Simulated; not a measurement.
# The puckered GeSe bilayer (AB) between two gates

How do the bands of the puckered GeSe bilayer (AB) follow a displacement field between two gates?

Method: plane-wave DFT, PBE-D3(BJ), built-in PAW.

### 1. Set-up

The cell holds 8 atoms: 4 Ge and 4 Se. Its edges and angles: a = 4.260 Å, b = 3.980 Å, c = 47.392 Å, α = 90.0°, β = 90.0°, γ = 90.0°. Regions: layer 1: puckered GeSe, 4 atoms (2 Ge and 2 Se); layer 2: puckered GeSe, 4 atoms (2 Ge and 2 Se). Vacuum lies along c.

### 2. Relaxation

The starting cell is a guess, so the in-plane lattice and the atoms are relaxed first, with the slab cut off from its images along the normal.

File input.yaml:

```yaml
crystal:
  lattice:
    - [4.26, 0.0, 0.0]
    - [0.0, 3.98, 0.0]
    - [0.0, 0.0, 47.3920000006]
  atoms:
    - { symbol: Ge, position: [0.06, 0.0, 0.4135719109] }
    - { symbol: Se, position: [0.44, 0.5, 0.4156819716] }
    - { symbol: Se, position: [0.94, 0.0, 0.4662390277] }
    - { symbol: Ge, position: [0.56, 0.5, 0.4683490885] }
    - { symbol: Ge, position: [0.06, 0.5, 0.5316509115] }
    - { symbol: Se, position: [0.44, 0.0, 0.5337609723] }
    - { symbol: Se, position: [0.94, 0.5, 0.5843180284] }
    - { symbol: Ge, position: [0.56, 0.0, 0.5864280891] }
  periodic: [true, true, false]
kpoints:
  mp_grid: { grid: [8, 8, 1] }
hamiltonian:
  xc: pbe
  dispersion: d3bj
scf:
  occupations: { method: fermi_dirac, width: 0.05 }
  convergence: { dr2_threshold: 1.0e-09 }
relax:
  f_tol: 0.004
  max_steps: 90
  cell: {}
output:
  write_potential: true
  write_density: true
  volumetric_format: npy
```

The run is started by

```console
$ dft run input.yaml --threads 4 --pin off --max-ram 8192MiB --backend cpu --events-out ev --progress --plain --runs-dir out
```

Numbers of over 12 decimals in the logs are rounded to 6 here.

Log:

```text
Warning: relax.cell: scf.convergence.dr2_threshold = 1e-9 eV is looser than the 2.41729187573e-10 eV advised for a relaxation that steers and ends on the stress (1e-10 eV for each atom of the cell: 8, times the square of relax.cell.stress_2d_tol = 0.05 N/m over 18.2 Å (the atoms' height at the walk's start and 5 Å past either face), 2.748e-2 GPa, over a crystal's default 0.05). What an SCF threshold leaves in a stress goes as its square root, and in the free energy as the threshold itself, and one threshold admits the most on a small cell: [figures from the program's tests cut] Set scf.convergence.dr2_threshold to 2.41729187573e-10 eV or tighter. [rest of the remark cut]
Engine: dft, x86_64-unknown-linux-gnu
Pseudopotentials: kind: paw
Pseudopotential: Ge, paw, valence charge 14, recommended cutoff 420 eV (normal), Ge.paw
Pseudopotential: Se, paw, valence charge 16, recommended cutoff 420 eV (normal), Se.paw
Functional definition: PBE
  parameter kappa = 0.804
  parameter beta = 0.066725
  exchange = pbe_x(kappa = kappa, mu = beta*pi^2/3)
  correlation = pbe_c(beta = beta)
Crystal: 8 atoms, lattice volume = 803.522 Å³
Basis set: ecut = 420 eV, 15757 PW (Γ), exchange–correlation on 60×54×640 points (8 copies of the dense FFT grid, shifted against one another)
Bands: 72, of which v1, the nominal top of the filled ones, is band 60 counted from 1 (59 counted from 0)
Symmetry: 4 space group operations
Space group: Pmc21 (ITA 26), of the structure as read, at distance tolerance 9.3e-5 Å
k-points: 25 of 64 (time reversal used)
Non-local potential: Ge, projectors of the file, l = 0: 2, l = 1: 2, l = 2: 3, l = 3: 1
Non-local potential: Se, projectors of the file, l = 0: 2, l = 1: 2, l = 2: 3, l = 3: 1
PAW form: soft (Blöchl's): semilocal exchange-correlation on the pseudo side does not see the compensation charge
PAW one-centre angular grid: Ge, 590 points (default); XC on 64 Gauss nodes
PAW one-centre angular grid: Se, 590 points (default); XC on 64 Gauss nodes
Initial density: superposition of atomic densities (neutral atoms: chi_scale 0, normalization atom), corrected by the library's trained network
Initial wavefunctions: pseudopotential atomic-orbital guess
Functional: x = pbe(κ = 0.804, μ = 0.219515), c = pbe(β = 0.066725)
SCF iter   1: F=—  HF=-39060.154143 eV  |F-HF|=—  |Δ(HF+E_count)|=         —  Δρ=9.93e-4  dr2=3.06e-2  ethr=1.77e-3  ⟨swp⟩=10.1  Hψ=8078  notcnv=0  defer=20
preconditioner: auto → Resta (q_TF=auto, 1.987 Å⁻¹)  ε∞=1.8  [insulator: Δε(μ)=1.312 eV  Ē_g=9.125 eV  σ=0.050 eV  W_gap=1.00  n_scr=108 (ndim 8)  ℏωp=8.3 eV  f_vac=0.746  D(μ)=0.00/eV (n_scr^D=0)  ε∞_Penn≈1.8  vacuum switching on, ρ_ref=6.0e-3 e/Å³]
SCF iter   2: F=—  HF=-39060.148513 eV  |F-HF|=—  |Δ(HF+E_count)|=   5.63e-3  Δρ=7.24e-4  dr2=4.64e-2  ethr=2.55e-5  ⟨swp⟩=3.8  Hψ=4118  notcnv=0  defer=99
SCF iter   3: F=—  HF=-39060.144161 eV  |F-HF|=—  |Δ(HF+E_count)|=   4.35e-3  Δρ=3.81e-4  dr2=4.96e-3  ethr=2.55e-5  ⟨swp⟩=2.2  Hψ=2130  notcnv=0  defer=99
SCF iter   4: F=—  HF=-39060.144096 eV  |F-HF|=—  |Δ(HF+E_count)|=   6.52e-5  Δρ=1.40e-4  dr2=3.16e-4  ethr=4.13e-6  ⟨swp⟩=2.4  Hψ=1962  notcnv=0  defer=99
SCF iter   5: F=—  HF=-39060.144202 eV  |F-HF|=—  |Δ(HF+E_count)|=   1.06e-4  Δρ=3.35e-5  dr2=1.57e-5  ethr=2.63e-7  ⟨swp⟩=3.0  Hψ=2508  notcnv=0  defer=99
SCF iter   6: F=—  HF=-39060.144197 eV  |F-HF|=—  |Δ(HF+E_count)|=   5.29e-6  Δρ=1.26e-5  dr2=1.13e-6  ethr=1.31e-8  ⟨swp⟩=3.5  Hψ=3247  notcnv=0  defer=99
SCF iter   7: F=—  HF=-39060.144266 eV  |F-HF|=—  |Δ(HF+E_count)|=   6.89e-5  Δρ=3.79e-6  dr2=1.58e-7  ethr=9.40e-10  ⟨swp⟩=3.0  Hψ=3387  notcnv=0  defer=99
SCF iter   8: F=—  HF=-39060.144266 eV  |F-HF|=—  |Δ(HF+E_count)|=   1.61e-7  Δρ=9.09e-7  dr2=6.38e-9  ethr=1.32e-10  ⟨swp⟩=3.0  Hψ=3336  notcnv=0  defer=99
SCF iter   9: F=-39060.144266 eV  HF=-39060.144266 eV  |F-HF|=9.56e-9  |Δ(HF+E_count)|=   1.49e-8  Δρ=3.31e-7  dr2=6.12e-10  ethr=1.00e-12  ⟨swp⟩=11.0  Hψ=11839  notcnv=0
SCF 1 converged in 9 iterations: F = -39060.144266 eV  dr2 = 6.12e-10
  greatest PAW one-centre occupation: 1.000 electrons in one spin orbital (limit 2), on the Se atom at site 2 (counted from 0), in its partial waves of l = 2
relax step   1: F+E_penalty+E_count = -39060.14426608 eV  Δ(F+E_penalty+E_count) = +0.000e0 eV  max|allowed force component| = 5.011e-1 eV/Å  Δτ_max = 0.0000 Å  P = +1.798 N/m  Ω = 803.522 Å³  fix = [c, alpha, beta]  reactions: c +0.000 N/m  (9 SCF iters, accepted)
Crystal: 8 atoms, lattice volume = 793.236 Å³
Basis set: ecut = 420 eV, 15569 PW (Γ), exchange–correlation on 60×54×640 points (8 copies of the dense FFT grid, shifted against one another)
Initial density: handed on by an earlier stage of this run
Initial wavefunctions: those handed on with the density
iter 1 solved again at ethr=1.07e-4 eV; its pass at ethr=3.10e-3 eV (dr2=1.29e-1 eV) is discarded
SCF iter   1: F=—  HF=-39060.184325 eV  |F-HF|=—  |Δ(HF+E_count)|=         —  Δρ=4.48e-3  dr2=1.29e-1  ethr=1.07e-4  ⟨swp⟩=3.5  Hψ=9666  notcnv=0
preconditioner: auto → Resta (q_TF=auto, 1.992 Å⁻¹)  ε∞=1.8  [insulator: Δε(μ)=1.036 eV  Ē_g=9.082 eV  σ=0.050 eV  W_gap=1.00  n_scr=106 (ndim 8)  ℏωp=8.3 eV  f_vac=0.753  D(μ)=0.00/eV (n_scr^D=0)  ε∞_Penn≈1.8  vacuum switching on, ρ_ref=6.0e-3 e/Å³]
SCF iter   2: F=—  HF=-39060.168824 eV  |F-HF|=—  |Δ(HF+E_count)|=   1.55e-2  Δρ=2.22e-3  dr2=3.02e-2  ethr=1.07e-4  ⟨swp⟩=3.2  Hψ=2606  notcnv=0
SCF iter   3: F=—  HF=-39060.175313 eV  |F-HF|=—  |Δ(HF+E_count)|=   6.49e-3  Δρ=1.20e-3  dr2=7.05e-2  ethr=2.52e-5  ⟨swp⟩=4.7  Hψ=4412  notcnv=0  recentre
SCF iter   4: F=—  HF=-39060.169046 eV  |F-HF|=—  |Δ(HF+E_count)|=   6.27e-3  Δρ=3.53e-4  dr2=5.99e-3  ethr=2.52e-5  ⟨swp⟩=3.0  Hψ=2464  notcnv=0  defer=32
SCF iter   5: F=—  HF=-39060.168532 eV  |F-HF|=—  |Δ(HF+E_count)|=   5.14e-4  Δρ=1.35e-4  dr2=1.06e-4  ethr=4.99e-6  ⟨swp⟩=2.6  Hψ=2356  notcnv=0  defer=36
SCF iter   6: F=—  HF=-39060.168563 eV  |F-HF|=—  |Δ(HF+E_count)|=   3.07e-5  Δρ=3.55e-5  dr2=8.52e-6  ethr=8.87e-8  ⟨swp⟩=3.1  Hψ=3083  notcnv=0  defer=36
SCF iter   7: F=—  HF=-39060.168647 eV  |F-HF|=—  |Δ(HF+E_count)|=   8.39e-5  Δρ=8.44e-6  dr2=5.03e-7  ethr=7.10e-9  ⟨swp⟩=3.0  Hψ=3385  notcnv=0  defer=36
SCF iter   8: F=—  HF=-39060.168647 eV  |F-HF|=—  |Δ(HF+E_count)|=   3.30e-7  Δρ=2.67e-6  dr2=5.87e-8  ethr=4.19e-10  ⟨swp⟩=3.0  Hψ=3189  notcnv=0  defer=36
SCF iter   9: F=—  HF=-39060.168647 eV  |F-HF|=—  |Δ(HF+E_count)|=   9.76e-8  Δρ=7.89e-7  dr2=4.38e-9  ethr=4.89e-11  ⟨swp⟩=3.2  Hψ=3215  notcnv=0  defer=36
[...]
relax step   8: F+E_penalty+E_count = -39060.26597241 eV  Δ(F+E_penalty+E_count) = -6.341e-5 eV  max|allowed force component| = 9.216e-4 eV/Å  Δτ_max = 0.0024 Å  P = +0.006 N/m  Ω = 803.742 Å³  energy of the carried Pulay correction = -6.061e-6 eV  fix = [c, alpha, beta]  reactions: c +0.000 N/m  (6 SCF iters, accepted)
Initial wavefunctions: pseudopotential atomic-orbital guess (no wavefunctions were taken with the density)
iter 1 solved again at ethr=2.74e-7 eV; its pass at ethr=3.10e-3 eV (dr2=3.29e-4 eV) is discarded
SCF iter   1: F=—  HF=-39060.248004 eV  |F-HF|=—  |Δ(HF+E_count)|=         —  Δρ=2.24e-4  dr2=9.27e-6  ethr=2.74e-7  ⟨swp⟩=5.4  Hψ=13957  notcnv=0
preconditioner: auto → Resta (q_TF=auto, 1.987 Å⁻¹)  ε∞=1.8  [insulator: Δε(μ)=1.151 eV  Ē_g=8.991 eV  σ=0.050 eV  W_gap=1.00  n_scr=104 (ndim 8)  ℏωp=8.3 eV  f_vac=0.748  D(μ)=0.00/eV (n_scr^D=0)  ε∞_Penn≈1.8  vacuum switching on, ρ_ref=5.9e-3 e/Å³]
SCF iter   2: F=—  HF=-39060.259610 eV  |F-HF|=—  |Δ(HF+E_count)|=   1.16e-2  Δρ=1.13e-4  dr2=3.35e-6  ethr=7.72e-9  ⟨swp⟩=4.1  Hψ=3791  notcnv=0  defer=1
SCF iter   3: F=—  HF=-39060.264928 eV  |F-HF|=—  |Δ(HF+E_count)|=   5.32e-3  Δρ=3.48e-5  dr2=8.23e-6  ethr=2.79e-9  ⟨swp⟩=3.1  Hψ=2667  notcnv=0  defer=5  recentre
SCF iter   4: F=—  HF=-39060.265898 eV  |F-HF|=—  |Δ(HF+E_count)|=   9.70e-4  Δρ=6.46e-6  dr2=1.47e-7  ethr=2.79e-9  ⟨swp⟩=2.5  Hψ=2320  notcnv=0  defer=7
SCF iter   5: F=—  HF=-39060.265985 eV  |F-HF|=—  |Δ(HF+E_count)|=   8.63e-5  Δρ=9.33e-7  dr2=5.87e-9  ethr=1.23e-10  ⟨swp⟩=3.1  Hψ=2545  notcnv=0  defer=7
iter 6 met the thresholds in force, and the SCF goes on: an eigenvalue changes by 11.39 meV, over its tolerance of 1.05 meV (output.eigenvalues, Limitations)
SCF iter   6: F=-39060.265989 eV  HF=-39060.265989 eV  |F-HF|=1.56e-7  |Δ(HF+E_count)|=   3.99e-6  Δρ=2.83e-7  dr2=6.10e-10  ethr=1.00e-12  ⟨swp⟩=18.3  Hψ=13740  notcnv=0
iter 7 met the thresholds in force, and the SCF goes on: an eigenvalue changes by 2.03 meV, over its tolerance of 1.03 meV (output.eigenvalues, Limitations)
SCF iter   7: F=-39060.265989 eV  HF=-39060.265989 eV  |F-HF|=4.55e-9  |Δ(HF+E_count)|=   1.52e-7  Δρ=8.38e-8  dr2=8.87e-11  ethr=1.00e-12  ⟨swp⟩=7.2  Hψ=10008  notcnv=0
Mixer restart at iter 7: flushing history
SCF iter   8: F=-39060.265989 eV  HF=-39060.265989 eV  |F-HF|=2.55e-10  |Δ(HF+E_count)|=   5.07e-9  Δρ=1.07e-7  dr2=2.71e-10  ethr=1.00e-12  ⟨swp⟩=6.5  Hψ=10040  notcnv=0
WARN: dispersion: an atom stands within reach of a switch of its C6 between two reference coordination numbers of its element: through that C6 alone, e_disp changes by 0.025 eV or more while the distances to its neighbours run over a stretch of 0.05 Å that contains this geometry (sites counted from 0 in the run's list of atoms or, in a supercell that it derives, in that cell's: here a list of 8) — site 3 (Ge): coordination number 3.248 (about 3.02 to 3.47 with every neighbour 0.05 Å farther or nearer), switch near 3.408 between the references 2.919 (weight 0.78) and 3.897 (weight 0.22), e_disp changing by some 0.03 eV; [rest of the remark cut]
SCF 9 converged in 8 iterations: F = -39060.265989 eV  dr2 = 2.71e-10
relax step   9: F+E_penalty+E_count = -39060.26598881 eV  Δ(F+E_penalty+E_count) = -1.640e-5 eV  max|allowed force component| = 9.210e-4 eV/Å  Δτ_max = 0.0000 Å  P = +0.006 N/m  Ω = 803.742 Å³  fix = [c, alpha, beta]  reactions: c +0.000 N/m  stress off target by 8.05e-3 N/m on what of the cell is left free  SCF on the basis re-selected at this cell (its energy is not comparable with the rows above)  (8 SCF iters)
basis re-selected at this cell: Δ(F+E_penalty+E_count) = -1.640e-5 eV, ΔP = -0.000 N/m vs the last step (what re-selecting the basis moved, of the pressure what is left beyond the Pulay correction that the steps carried, after the strain that the cell walked since its last selection, with what the two solves' SCF thresholds leave and, on support functions, any second-order correction that the steps lacked; it is no m [...]
dispersion: the relaxed geometry stands within reach of a switch of an atom's C6, across which e_disp changes (each atom's share, over what another start of this relaxation can change, by strains that relax.cell.fix and crystal.periodic leave, which move a neighbour at the mean distance by 0.05 Å at the most, and each atom moved with its periodic images by 0.025 Å at the most, and none along a coordinate that relax.c [...]
SCF converged after 8 iterations
an eigenvalue changed by more than its tolerance at an iteration that met the thresholds in force, so the SCF went on 2 times, its first undamped step at iteration 7: the last check found none over its tolerance
Free energy (F): -39060.265989 eV
Harris-Foulkes:  -39060.265989 eV  (|F-HF|=2.55e-10)
Internal energy: -39060.265987 eV  (E = F + TS)
E sigma→0 (E₀):  -39060.265988 eV
Entropy (-TS):   -0.000001 eV (-0.000 meV/atom)
Fermi energy:    -4.051627 eV
--- Per-component energies (eV) ---
  E_band       = -3657.174953
  E_kinetic    = 909.081266
  E_local      = -657445.995382  (includes V_loc(G=0)·N_el)
  E_nonlocal   = -726.478275
  E_hartree    = 327295.933982
  E_xc         = -716.823209
  E_vxc        = -646.965769  (∫ρ·V_xc dr)
  E_paw        = -15704.408719  (= ΣΔE_a)
  E_vpaw       = -338.685277  (= ΣTr[D̂ρ^β])
  E_aug_tail   = -0.001209  (compensation charges beyond the density's cutoff)
  E_ewald      = 307330.773381
  E_disp       = -2.347822  (pairwise vdW)
  E_smearing   = -0.000001  (= −TS)
  E_closure    = -0.000000  (closes the sum)
  Σ components = -39060.265989   (vs F -39060.265989, Δ=0.00e0)
--- Forces (eV/Å), atoms counted from 1 ---
  atom   1  Ge    -0.00031626     0.00000000    -0.00087760
  atom   2  Se     0.00072927     0.00000000     0.00013439
  atom   3  Se     0.00050804     0.00000000     0.00030497
  atom   4  Ge    -0.00092104     0.00000000     0.00037756
  atom   5  Ge    -0.00092104     0.00000000    -0.00037756
  atom   6  Se     0.00050804     0.00000000    -0.00030497
  atom   7  Se     0.00072927     0.00000000    -0.00013439
  atom   8  Ge    -0.00031626     0.00000000     0.00087760
  max |Σ_I F_I| component: 1.98e-8 eV/Å
--- 2D stress c σ (N/m, compression-positive) ---
        0.008051       0.000000       0.000000
        0.000000       0.003072       0.000000
        0.000000       0.000000       0.000000
  P = ½ c Tr σ = 0.0056 N/m
--- Band table (eV; the first three rows and the last of 25) ---
  k-point 0: bands = [... 56 lower, -6.4137, -6.2323, -5.2105, -5.1198, -3.3822, -2.0672, -1.8745, -1.8301, ... 8 higher]
  k-point 1: bands = [... 56 lower, -6.1351, -6.0624, -5.2066, -5.1432, -3.3698, -1.9883, -1.6605, -1.4253, ... 8 higher]
  k-point 2: bands = [... 56 lower, -5.8108, -5.7223, -5.3344, -5.2867, -3.2317, -2.7721, -2.5588, -2.0028, ... 8 higher]
  k-point 24: bands = [... 56 lower, -6.3198, -6.3198, -6.3095, -6.3095, -1.6252, -1.6252, -1.4650, -1.4650, ... 8 higher]
  the weakly bound empty levels are not read free of the cell's end (no_gap_told)
--- Relaxed structure (8 steps of the walk, 8 accepted, 1 SCFs on fresh bases) ---
  F+E_penalty+E_count = -39060.26598881 eV   max|allowed force component| = 9.210e-4 eV/Å   (the final SCF, on the basis selected at the relaxed cell)
  cell:  # Å, volume = 803.7421 Å³
    - [4.315874, 0.0, 0.0]
    - [0.0, 3.929551, 0.0]
    - [0.0, 0.0, 47.3920000006]
  atoms:
    - { symbol: Ge, position: [0.045945, 0, 0.414846] }
    - { symbol: Se, position: [0.452434, 0.5, 0.415204] }
    - { symbol: Se, position: [0.953618, 0, 0.467677] }
    - { symbol: Ge, position: [0.548002, 0.5, 0.468514] }
    - { symbol: Ge, position: [0.048002, 0.5, 0.531486] }
    - { symbol: Se, position: [0.453618, 0, 0.532323] }
    - { symbol: Se, position: [0.952434, 0.5, 0.584796] }
    - { symbol: Ge, position: [0.545945, 0, 0.585154] }
```

Elapsed: 2.7 min, on 4 threads of Intel Xeon 6975P-C (Granite Rapids), shared host; peak memory 2.2 GiB; 10 min of CPU time.

The steps of the relaxation:

```
step  energy less that of the first step (eV)  largest force component (eV/Å)  volume (Å³)
   1                                   0.0000                          0.5011       803.52
   2                                  -0.0244                          0.3594       793.24
   3                                  -0.1100                          0.1094       797.12
   4                                  -0.1129                          0.0965       798.62
   5                                  -0.1208                          0.0367       803.40
   6                                  -0.1215                          0.0138       804.62
   7                                  -0.1216                          0.0114       802.93
   8                                  -0.1217                          0.0009       803.74
  9*                                  -0.1217                          0.0009       803.74
```

Relaxation steps marked * repeat the geometry before them on a plane-wave basis chosen anew for their cell, so energy and pressure can jump there.

The run keeps the 4 symmetry operations that it works with, so distortions that break them were not tested.

```
cell as run  before  after  change
      a (Å)   4.260  4.316  +1.3 %
      b (Å)   3.980  3.930  -1.3 %
```

The atoms that moved most (Å, along periodic axes as changes of fractional coordinates times the final cell, across vacuum about the mean position):

```
atom      dx     dy      dz  length
 Se3   0.059  0.000   0.068   0.090
 Se6   0.059  0.000  -0.068   0.090
 Ge1  -0.061  0.000   0.060   0.086
 Ge8  -0.061  0.000  -0.060   0.086
 Se2   0.054  0.000  -0.023   0.058
 Se7   0.054  0.000   0.023   0.058
 Ge5  -0.052  0.000  -0.008   0.052
 Ge4  -0.052  0.000   0.008   0.052
```

The lattice constant a goes from 4.260 to 4.316 Å.

[end of part 1 of 3]

[Logs are printed without paths, hosts, clocks, repeated set-up lines and the standing remarks that a program may print on its own settings, such as how far it seeks lower states.]

[Hosts, paths, dates, database ids (printed as entryN), source tags and the programs' standing remarks are cut or masked in the printed files.]

[Maps of the electrostatic potential energy from the program leave out the sawtooth potential of an applied field or a dipole correction, so their vacuum need not be flat; planar profiles and work functions include it.]
